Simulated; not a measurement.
# The W2NCl2 MXene monolayer under a gate, part 2 of 3

Aim: charge, voltage and capacitance of the W2NCl2 MXene monolayer in a field-effect set-up.

Plane-wave DFT, PBE-D3(BJ), built-in PAW.

So far. Step 2 (Relaxation): The lattice constant a goes from 3.054 to 2.923 Å.

### 3. Gated layer, added electrons 0, start network

The slab is cut off from its images along the normal. A charged sheet stands for each gate, the layer takes the opposite charge, and a barrier ahead of the sheet keeps electrons from leaking to it. The uncharged case sets the zero; a dense mesh is needed because few carriers fill a small part of the zone.

The cell differs from the one that the last finished run ended in (c 42.792 → 42.500 Å).

input.yaml reads:

```yaml
crystal:
  lattice:
    - [2.9227378045, 0.0, 0.0]
    - [-1.4613689023, 2.5311651873, 0.0]
    - [0.0, 0.0, 42.4998628783]
  atoms:
    - { symbol: Cl, position: [0.3333333333, 0.6666666667, 0.4223543039] }
    - { symbol: W, position: [0.6666666667, 0.3333333333, 0.4663436636] }
    - { symbol: "N", position: [0.0, 0.0, 0.5] }
    - { symbol: W, position: [0.3333333333, 0.6666666667, 0.5336563364] }
    - { symbol: Cl, position: [0.6666666667, 0.3333333333, 0.5776456961] }
  periodic: [true, true, false]
  symmetry: { detect: true }
kpoints:
  mp_grid: { grid: [54, 54, 1] }
  band_path:
    path: [[0, 0, 0], [0.5, 0, 0], [0.33333333, 0.33333333, 0], [0, 0, 0]]
    npoints: 16
hamiltonian:
  xc: pbe
  dispersion: d3bj
scf:
  occupations: { method: fermi_dirac, width: 0.02585 }
  convergence: { dr2_threshold: 1.0e-10 }
output:
  forces: true
  eigenvalues: true
  dos: { projected: true, e_range: [-3, 3], de: 0.01 }
  write_potential: true
  write_density: true
  volumetric_format: npy
  elf: true
external_charges:
  - { charge: 0, barrier: 10, axis: 3, height: 27.55, sigma: 0.25 }
```

Launch:

```sh
$ dft run input.yaml --threads 4 --pin off --max-ram 12288MiB --backend cpu --events-out ev --progress --plain --runs-dir out
```

Numbers of over 12 decimals in the logs are rounded to 6 here.

Output:

```text
[...]
Crystal: 5 atoms, lattice volume = 314.411 Å³
Basis set: ecut = 420 eV, 6107 PW (Γ), exchange–correlation on 40×40×576 points (8 copies of the dense FFT grid, shifted against one another)
Bands: 29, of which v1, the nominal top of the filled ones, is band 24 counted from 1 (23 counted from 0)
Symmetry: 6 space group operations
k-points: 271 of 2916 (time reversal used)
[...]
SCF iter   1: F=—  HF=-23314.291773 eV  |F-HF|=—  |Δ(HF+E_count)|=         —  Δρ=5.54e-3  dr2=2.01e-1  ethr=1.77e-3  ⟨swp⟩=16.0  Hψ=70329  notcnv=0
[...]
SCF iter  10: F=-23314.268468 eV  HF=-23314.268468 eV  |F-HF|=1.93e-10  |Δ(HF+E_count)|=   5.19e-9  Δρ=5.15e-8  dr2=5.88e-12  ethr=1.00e-12  ⟨swp⟩=23.8  Hψ=84772  notcnv=0
SCF 1 converged in 10 iterations: F = -23314.268468 eV  dr2 = 5.88e-12
[...]
NSCF: frozen V_eff on 49 k-points
WARN: The output density's exchange-correlation potential varies sharply where the density is thin. Do not read a vacuum level from v_tot or v_xc, or from such a field of the output density. On a cell that repeats whose density bears no net charge and no dipole along the vacuum's axis use v_es (v_loc + v_h of the components); under efield.dipole_correction with no amplitude use v_es + v_field, which holds any externa [...]
SCF converged after 10 iterations
Free energy (F): -23314.268468 eV
[...]
Internal energy: -23314.263974 eV  (E = F + TS)
E sigma→0 (E₀):  -23314.266221 eV
Entropy (-TS):   -0.004495 eV (-0.899 meV/atom)
Fermi energy:    -3.846553 eV
[...]
--- Forces (eV/Å), atoms and charges each counted from 1 ---
  atom   1  Cl    -0.00000000    -0.00000000     0.03009363
  atom   2  W      0.00000000     0.00000000    -0.10826975
  atom   3  N     -0.00000000    -0.00000000     0.00019504
  atom   4  W      0.00000000    -0.00000000     0.10267911
  atom   5  Cl     0.00000000     0.00000000    -0.03763960
  external charge   1     0.00000000     0.00000000     0.01294156
  max |Σ_I F_I| component, the external charges' with the atoms': 1.24e-8 eV/Å
--- Band table (eV; the first three rows and the last of 271) ---
  k-point 0: bands = [... 20 lower, -6.2947, -5.0138, -5.0138, -4.9778, -3.9414, -3.9414, -3.0838, -3.0838, ... 1 higher]
  k-point 1: bands = [... 20 lower, -6.3101, -5.0474, -5.0056, -4.9453, -3.9470, -3.9323, -3.0810, -3.0793, ... 1 higher]
  k-point 2: bands = [... 20 lower, -6.3542, -5.1090, -4.9818, -4.8928, -3.9642, -3.9059, -3.0696, -3.0659, ... 1 higher]
  k-point 270: bands = [... 20 lower, -5.1906, -4.5770, -4.3150, -4.3146, -2.5185, -2.5181, -1.5458, -1.0301, ... 1 higher]
```

Run time: 1.9 min. Hardware: 4 threads of Arm Neoverse V1, shared host; peak memory 1.9 GiB.

The column dr2 measures how far the density is from self-consistency, as an energy; F and HF (Harris–Foulkes) agree once it is small.

Numbers from this step:

```yaml
energy_at_zero_smearing: -23314.2662 eV
potential_beyond_the_upper_barrier_and_gate_less_the_barrier_from_the_fermi_level: 3.815 eV
```

Running mean over a fixed 2.5 Å (it still follows the layers) of the planar mean; beyond a gate it holds the 10 eV model barrier. Table of electron's electrostatic potential energy less the Fermi level by z:

| z (Å) | electron's electrostatic potential energy less the Fermi level (eV) |
| --- | --- |
| 4 | 3.88 |
| 6 | 3.88 |
| 8 | 3.88 |
| 10 | 3.88 |
| 12 | 3.88 |
| 14 | 3.88 |
| 16 | 3.19 |
| 18 | -6.71 |
| 20 | -13.4 |
| 22 | -13.7 |
| 24 | -10.6 |
| 26 | 1.03 |
| 28 | 10.6 |
| 30 | 13.8 |
| 32 | 13.8 |
| 34 | 13.8 |
| 36 | 13.8 |
| 38 | 13.8 |

The density of states has structure finer than the step of the table below, so its rows give means over 0.2 eV, whole bins alone (the curve runs from -3 to 1.99 eV). Peaks (eV: height): -0.79: 3.89, -0.53: 6.30, 0.95: 4.10, 1.26: 9.42, 1.33: 9.89, 1.38: 10.6, 1.89: 6.93.

Density of states against energy, zero at the Fermi level; means over each step:

| energy (eV) | density of states (states/eV a cell) |
| --- | --- |
| -2.8 | 1.07 |
| -2.6 | 0.899 |
| -2.4 | 1.37 |
| -2.2 | 2.43 |
| -2.0 | 2.58 |
| -1.8 | 1.83 |
| -1.6 | 1.61 |
| -1.4 | 1.72 |
| -1.2 | 1.43 |
| -1.0 | 2.30 |
| -0.8 | 2.41 |
| -0.6 | 3.00 |
| -0.4 | 2.56 |
| -0.2 | 2.67 |
| 0.0 | 1.99 |
| 0.2 | 1.90 |
| 0.4 | 1.78 |
| 0.6 | 1.72 |
| 0.8 | 2.73 |
| 1.0 | 3.01 |
| 1.2 | 4.17 |
| 1.4 | 5.98 |
| 1.6 | 2.34 |
| 1.8 | 3.64 |

Projected DOS per atom over height of the atomic layer and energy from the Fermi level. Layers: Cl W N W Cl from below.

Ten even steps from '_' (0.03 states/eV) to '@' (2.14 states/eV), each cell a mean:
```
..##..##..
__==__==__
..@@__@@..
..%%__%%..
__++__++__
__==__==__
__--__--__
__--__--__
__--__--__
__==__==__
__==__==__
__==..==__
__==..==__
__--__--__
__::__::__
__::__::__
__::__::__
__==..==__
__==..==__
__..__..__
__________
__..__..__
```
Columns: height of the atomic layer (Å) from 17.9 to 24.5 (not evenly spaced); rows upwards: energy from the Fermi level (eV) from -2.98 to 1.97.

The electronic bands at the labelled points (eV, zero at the Fermi level):

| point | band 21 | band 22 | band 23 | band 24 | band 25 | band 26 | band 27 | band 28 |
| --- | --- | --- | --- | --- | --- | --- | --- | --- |
| Γ | -2.45 | -1.17 | -1.17 | -1.13 | -0.09 | -0.09 | 0.76 | 0.76 |
| halfway | -3.43 | -2.06 | -0.90 | -0.44 | 0.30 | 0.94 | 1.29 | 1.90 |
| M | -3.73 | -2.41 | 0.96 | 1.33 | 1.95 | 2.59 | 2.78 | 3.12 |
| halfway | -3.03 | -1.60 | 0.62 | 0.63 | 1.45 | 1.78 | 2.41 | 2.63 |
| K | -1.34 | -0.73 | -0.47 | -0.47 | 1.33 | 1.33 | 2.30 | 2.82 |
| halfway | -2.50 | -2.37 | -1.36 | -0.53 | 1.22 | 1.35 | 1.40 | 2.12 |
| Γ | -2.45 | -1.17 | -1.17 | -1.13 | -0.09 | -0.09 | 0.76 | 0.76 |

Force by atom:

| atom | x (eV/Å) | y (eV/Å) | z (eV/Å) | size |
| --- | --- | --- | --- | --- |
| Cl1 | 0.000 | 0.000 | 0.030 | 0.030 |
| W2 | 0.000 | 0.000 | -0.108 | 0.108 |
| N3 | 0.000 | 0.000 | 0.000 | 0.000 |
| W4 | 0.000 | 0.000 | 0.103 | 0.103 |
| Cl5 | 0.000 | 0.000 | -0.038 | 0.038 |

Electrostatic potential energy in the ca plane at fractional y = 0.333, with atoms of W and Cl within 0.2 Å of it. With pseudopotentials it is smooth inside the atoms' cores, unlike the true potential.

Values in eV, 5 rows by 16 columns, each cell a mean:
```
  0   0   0   0   0   0  -2  -5 -30 -43  -8  -7  -9 -29 -21  -1
  0   0   0   0   0   0  -1  -4 -42 -55 -11  -4  -6 -47 -37  -1
  0   0   0   0   0   0  -2  -5 -30 -43  -8  -7  -9 -29 -21  -1
  0   0   0   0   0   0  -4 -11  -9 -11  -6 -18 -19  -6  -3   0
  0   0   0   0   0   0  -4 -11  -9 -11  -6 -18 -19  -6  -3   0
```
Columns run along c (16.0 Å, from fractional 0.26 to 0.63 of the cell; values clipped at the 3rd and 97th percentile), rows up along a (2.9 Å). Atoms in or near the plane, at fractional coordinates: W at (0.47, 0.67), Cl at (0.58, 0.67).

ELF in the ca plane at fractional y = 0.333, with atoms of W and Cl within 0.2 Å of it. It is the smooth field of the valence electrons, not physical close to the nuclei.

Values, 5 rows by 16 columns, each cell a mean:
```
0.00 0.00 0.00 0.01 0.12 0.36 0.29 0.60 0.26 0.22 0.28 0.67 0.84 0.50 0.03 0.00
0.00 0.00 0.00 0.00 0.01 0.07 0.40 0.38 0.35 0.19 0.37 0.62 0.65 0.62 0.06 0.00
0.00 0.00 0.00 0.01 0.12 0.36 0.29 0.60 0.26 0.22 0.28 0.67 0.84 0.50 0.03 0.00
0.00 0.00 0.00 0.03 0.44 0.80 0.42 0.29 0.47 0.34 0.35 0.30 0.40 0.11 0.01 0.00
0.00 0.00 0.00 0.03 0.44 0.79 0.42 0.29 0.47 0.34 0.34 0.30 0.39 0.11 0.01 0.00
```
Columns run along c (16.0 Å, from fractional 0.29 to 0.67 of the cell), rows up along a (2.9 Å). Atoms in or near the plane, at fractional coordinates: W at (0.47, 0.67), Cl at (0.58, 0.67).

Valence density in the ca plane at fractional y = 0.333, with atoms of W and Cl within 0.2 Å of it. It is the smooth field of the valence electrons, not physical close to the nuclei.

Ten steps, logarithmic in the rise over the least value, from '0' (0.0 e/Å³) to '9' (5.0 e/Å³), each cell a mean:
```
00000000000012344457886443444445676521000000
00000000000001233479997433344456777641000000
00000000000001223489998532334457647641000000
00000000000011233479997433344456777631000000
00000000000013444457875444455445666421000000
00000000000024555444544555566544444210000000
00000000000124565444444555567643332210000000
00000000000023555445554455556544444310000000
```
Columns run along c (16.0 Å, from fractional 0.29 to 0.67 of the cell), rows up along a (2.9 Å). Atoms in or near the plane, at fractional coordinates: W at (0.47, 0.67), Cl at (0.58, 0.67).

There is no gap.

### 4. Gated layer, added electrons 1×10¹³ per cm², start atoms

input.yaml, the sections that differ from step 3:

```yaml
total_charge: -0.007398
kpoints:
  mp_grid: { grid: [54, 54, 1] }
output:
  forces: true
  eigenvalues: true
  write_potential: true
  write_density: true
  volumetric_format: npy
external_charges:
  - { charge: 0, barrier: 10, axis: 3, height: 27.55, sigma: 0.25 }
  - { charge: 0.007398, axis: 3, height: 29.05, sigma: 0.42 }
# crystal, hamiltonian, scf: as in step 3
```

Output:

```text
[...]
Crystal: 5 atoms, lattice volume = 314.411 Å³
Basis set: ecut = 420 eV, 6107 PW (Γ), exchange–correlation on 40×40×576 points (8 copies of the dense FFT grid, shifted against one another)
Bands: 29, of which v1, the nominal top of the filled ones, is band 24 counted from 1 (23 counted from 0)
Symmetry: 6 space group operations
k-points: 271 of 2916 (time reversal used)
[...]
SCF iter   1: F=—  HF=-23316.417463 eV  |F-HF|=—  |Δ(HF+E_count)|=         —  Δρ=4.50e-2  dr2=1.14e1  ethr=3.10e-3  ⟨swp⟩=17.0  Hψ=69758  notcnv=0
[...]
SCF iter  11: F=-23314.294437 eV  HF=-23314.294437 eV  |F-HF|=7.35e-10  |Δ(HF+E_count)|=   6.24e-9  Δρ=1.33e-7  dr2=3.77e-11  ethr=1.00e-12  ⟨swp⟩=26.5  Hψ=91369  notcnv=0
SCF 1 converged in 11 iterations: F = -23314.294437 eV  dr2 = 3.77e-11
[...]
SCF converged after 11 iterations
Free energy (F): -23314.294437 eV
[...]
Internal energy: -23314.289946 eV  (E = F + TS)
E sigma→0 (E₀):  -23314.292192 eV
Entropy (-TS):   -0.004492 eV (-0.898 meV/atom)
Fermi energy:    -3.521032 eV
[...]
--- Forces (eV/Å), atoms and charges each counted from 1 ---
  atom   1  Cl    -0.00000000    -0.00000000     0.02947605
  atom   2  W      0.00000000     0.00000000    -0.10939536
  atom   3  N      0.00000000    -0.00000000     0.01195103
  atom   4  W     -0.00000000    -0.00000000     0.06657201
  atom   5  Cl     0.00000000     0.00000000    -0.01191458
  external charge   1     0.00000000     0.00000000     0.01397976
  external charge   2     0.00000000     0.00000000    -0.00066894
  max |Σ_I F_I| component, the external charges' with the atoms': 3.45e-8 eV/Å
--- Band table (eV; the first three rows and the last of 271) ---
  k-point 0: bands = [... 20 lower, -5.9780, -4.6906, -4.6906, -4.6547, -3.6169, -3.6169, -2.7615, -2.7615, ... 1 higher]
  k-point 1: bands = [... 20 lower, -5.9933, -4.7246, -4.6825, -4.6220, -3.6226, -3.6079, -2.7586, -2.7570, ... 1 higher]
  k-point 2: bands = [... 20 lower, -6.0373, -4.7866, -4.6587, -4.5694, -3.6399, -3.5816, -2.7473, -2.7435, ... 1 higher]
  k-point 270: bands = [... 20 lower, -4.8690, -4.2567, -3.9945, -3.9895, -2.1981, -2.1934, -1.2236, -0.7135, ... 1 higher]
```

It took 1.9 min on 4 threads; peak memory 1.9 GiB; 7.7 min of CPU time.

Numbers from this step:

* energy at zero smearing: -23314.2922 eV
* potential beyond the upper barrier and gate, less the barrier, from the Fermi level: 3.163 eV

Force by atom:

| atom | x (eV/Å) | y (eV/Å) | z (eV/Å) | size |
| --- | --- | --- | --- | --- |
| Cl1 | 0.000 | 0.000 | 0.029 | 0.029 |
| W2 | 0.000 | 0.000 | -0.109 | 0.109 |
| N3 | 0.000 | 0.000 | 0.012 | 0.012 |
| W4 | 0.000 | 0.000 | 0.067 | 0.067 |
| Cl5 | 0.000 | 0.000 | -0.012 | 0.012 |

Against the uncharged case this takes +0.65 V.

### 5. Gated layer, added electrons 2×10¹³ per cm², start atoms

Edit input.yaml of step 4 so:

```diff
@@ -13,3 +13,3 @@
   symmetry: { detect: true }
-total_charge: -0.007398
+total_charge: -0.014796
 kpoints:
@@ -30,2 +30,2 @@
   - { charge: 0, barrier: 10, axis: 3, height: 27.55, sigma: 0.25 }
-  - { charge: 0.007398, axis: 3, height: 29.05, sigma: 0.42 }
+  - { charge: 0.014796, axis: 3, height: 29.05, sigma: 0.42 }
```

Output:

```text
[...]
Crystal: 5 atoms, lattice volume = 314.411 Å³
Basis set: ecut = 420 eV, 6107 PW (Γ), exchange–correlation on 40×40×576 points (8 copies of the dense FFT grid, shifted against one another)
Bands: 29, of which v1, the nominal top of the filled ones, is band 24 counted from 1 (23 counted from 0)
Symmetry: 6 space group operations
k-points: 271 of 2916 (time reversal used)
[...]
--- Band table (eV; the first three rows and the last of 271) ---
  k-point 0: bands = [... 20 lower, -5.6625, -4.3689, -4.3689, -4.3330, -3.2939, -3.2939, -2.4405, -2.4405, ... 1 higher]
  k-point 1: bands = [... 20 lower, -5.6778, -4.4032, -4.3607, -4.3001, -3.2996, -3.2849, -2.4377, -2.4360, ... 1 higher]
  k-point 2: bands = [... 20 lower, -5.7216, -4.4655, -4.3369, -4.2474, -3.3170, -3.2586, -2.4264, -2.4225, ... 1 higher]
  k-point 270: bands = [... 20 lower, -4.5490, -3.9378, -3.6754, -3.6658, -1.8791, -1.8701, -0.9029, -0.3984, ... 1 higher]
[key lines of the parts left out:]
SCF converged after 11 iterations
Free energy (F): -23314.315915 eV
Fermi energy:    -3.196952 eV
```

The job ended after 2 min (4 threads; peak memory 1.9 GiB).

Against the uncharged case this takes +1.30 V.

### 6. Gated layer, added electrons 4×10¹³ per cm², start atoms

Edit input.yaml of step 5 so:

```diff
@@ -13,3 +13,3 @@
   symmetry: { detect: true }
-total_charge: -0.014796
+total_charge: -0.029592
 kpoints:
@@ -30,2 +30,2 @@
   - { charge: 0, barrier: 10, axis: 3, height: 27.55, sigma: 0.25 }
-  - { charge: 0.014796, axis: 3, height: 29.05, sigma: 0.42 }
+  - { charge: 0.029592, axis: 3, height: 29.05, sigma: 0.42 }
```

Output:

```text
[...]
Crystal: 5 atoms, lattice volume = 314.411 Å³
Basis set: ecut = 420 eV, 6107 PW (Γ), exchange–correlation on 40×40×576 points (8 copies of the dense FFT grid, shifted against one another)
Bands: 29, of which v1, the nominal top of the filled ones, is band 24 counted from 1 (23 counted from 0)
Symmetry: 6 space group operations
k-points: 271 of 2916 (time reversal used)
[...]
--- Band table (eV; the first three rows and the last of 271) ---
  k-point 0: bands = [... 20 lower, -5.0358, -3.7299, -3.7299, -3.6944, -2.6526, -2.6526, -1.8032, -1.8032, ... 1 higher]
  k-point 1: bands = [... 20 lower, -5.0510, -3.7650, -3.7218, -3.6610, -2.6583, -2.6436, -1.8005, -1.7987, ... 1 higher]
  k-point 2: bands = [... 20 lower, -5.0945, -3.8280, -3.6980, -3.6080, -2.6760, -2.6175, -1.7894, -1.7851, ... 1 higher]
  k-point 270: bands = [... 20 lower, -3.9138, -3.3043, -3.0417, -3.0232, -1.2458, -1.2284, -0.2662, 0.2270, ... 1 higher]
[key lines of the parts left out:]
SCF converged after 12 iterations
Free energy (F): -23314.345483 eV
Fermi energy:    -2.553491 eV
```

The job ended after 2 min (4 threads; peak memory 1.9 GiB).

Against the uncharged case this takes +2.59 V.

### 7. Gated layer, added electrons 7×10¹³ per cm², start atoms

Edit input.yaml of step 6 so:

```diff
@@ -13,3 +13,3 @@
   symmetry: { detect: true }
-total_charge: -0.029592
+total_charge: -0.051786
 kpoints:
@@ -30,2 +30,2 @@
   - { charge: 0, barrier: 10, axis: 3, height: 27.55, sigma: 0.25 }
-  - { charge: 0.029592, axis: 3, height: 29.05, sigma: 0.42 }
+  - { charge: 0.051786, axis: 3, height: 29.05, sigma: 0.42 }
```

Output:

```text
[...]
Crystal: 5 atoms, lattice volume = 314.411 Å³
Basis set: ecut = 420 eV, 6107 PW (Γ), exchange–correlation on 40×40×576 points (8 copies of the dense FFT grid, shifted against one another)
Bands: 29, of which v1, the nominal top of the filled ones, is band 24 counted from 1 (23 counted from 0)
Symmetry: 6 space group operations
k-points: 271 of 2916 (time reversal used)
[...]
--- Band table (eV; the first three rows and the last of 271) ---
  k-point 0: bands = [... 20 lower, -4.1079, -2.7845, -2.7845, -2.7501, -1.7039, -1.7039, -0.8604, -0.8604, ... 1 higher]
  k-point 1: bands = [... 20 lower, -4.1229, -2.8208, -2.7764, -2.7157, -1.7098, -1.6950, -0.8578, -0.8558, ... 1 higher]
  k-point 2: bands = [... 20 lower, -4.1659, -2.8848, -2.7528, -2.6625, -1.7277, -1.6691, -0.8473, -0.8422, ... 1 higher]
  k-point 270: bands = [... 20 lower, -2.9745, -2.3668, -2.1042, -2.0729, -0.3090, -0.2795, 0.6754, 1.1520, ... 1 higher]
[key lines of the parts left out:]
SCF converged after 13 iterations
Free energy (F): -23314.356754 eV
Fermi energy:    -1.601658 eV
```

It took 2.2 min on 4 threads; peak memory 1.9 GiB.

Against the uncharged case this takes +4.49 V.

### 8. Gated layer, added electrons 11×10¹³ per cm², start atoms

Edit input.yaml of step 7 so:

```diff
@@ -13,3 +13,3 @@
   symmetry: { detect: true }
-total_charge: -0.051786
+total_charge: -0.081377
 kpoints:
@@ -30,2 +30,2 @@
   - { charge: 0, barrier: 10, axis: 3, height: 27.55, sigma: 0.25 }
-  - { charge: 0.051786, axis: 3, height: 29.05, sigma: 0.42 }
+  - { charge: 0.081377, axis: 3, height: 29.05, sigma: 0.42 }
```

Output:

```text
[...]
Crystal: 5 atoms, lattice volume = 314.411 Å³
Basis set: ecut = 420 eV, 6107 PW (Γ), exchange–correlation on 40×40×576 points (8 copies of the dense FFT grid, shifted against one another)
Bands: 29, of which v1, the nominal top of the filled ones, is band 24 counted from 1 (23 counted from 0)
Symmetry: 6 space group operations
k-points: 271 of 2916 (time reversal used)
[...]
--- Band table (eV; the first three rows and the last of 271) ---
  k-point 0: bands = [... 20 lower, -2.8998, -1.5551, -1.5551, -1.5231, -0.4707, -0.4707, 0.3655, 0.3655, ... 1 higher]
  k-point 1: bands = [... 20 lower, -2.9145, -1.5931, -1.5471, -1.4873, -0.4766, -0.4619, 0.3675, 0.3701, ... 1 higher]
  k-point 2: bands = [... 20 lower, -2.9567, -1.6585, -1.5234, -1.4337, -0.4949, -0.4361, 0.3766, 0.3839, ... 1 higher]
  k-point 270: bands = [... 20 lower, -1.7539, -1.1470, -0.8849, -0.8380, 0.9090, 0.9535, 1.8992, 2.3543, ... 1 higher]
[key lines of the parts left out:]
SCF converged after 13 iterations
Free energy (F): -23314.311310 eV
Fermi energy:    -0.363721 eV
```

Wall time 2 min (4 threads); peak memory 1.9 GiB; 8.1 min of CPU time.

Running mean over a fixed 2.5 Å (it still follows the layers) of the planar mean; beyond a gate it holds the 10 eV model barrier. Electron's electrostatic potential energy less the Fermi level against z:

| z (Å) | electron's electrostatic potential energy less the Fermi level (eV) |
| --- | --- |
| 4 | 3.88 |
| 6 | 3.88 |
| 8 | 3.88 |
| 10 | 3.88 |
| 12 | 3.88 |
| 14 | 3.88 |
| 16 | 3.19 |
| 18 | -6.71 |
| 20 | -13.4 |
| 22 | -13.7 |
| 24 | -10.8 |
| 26 | -0.354 |
| 28 | 5.79 |
| 30 | 6.95 |
| 32 | 6.85 |
| 34 | 6.85 |
| 36 | 6.85 |
| 38 | 6.85 |

Against the uncharged case this takes +6.97 V.

[end of part 2 of 3]

[Logs are printed without paths, hosts, clocks, repeated set-up lines and the standing remarks that a program may print on its own settings, such as how far it seeks lower states.]

[Hosts, paths, dates, database ids (printed as entryN), source tags and the programs' standing remarks are cut or masked in the printed files.]

[Maps of the electrostatic potential energy from the program leave out the sawtooth potential of an applied field or a dipole correction, so their vacuum need not be flat; planar profiles and work functions include it.]

[The density of states shown here was stored with 400 of the rows of the run's finer table, so its peaks can read low, often by over a quarter, or be missed, and its means over a window can be off by a tenth or more.]
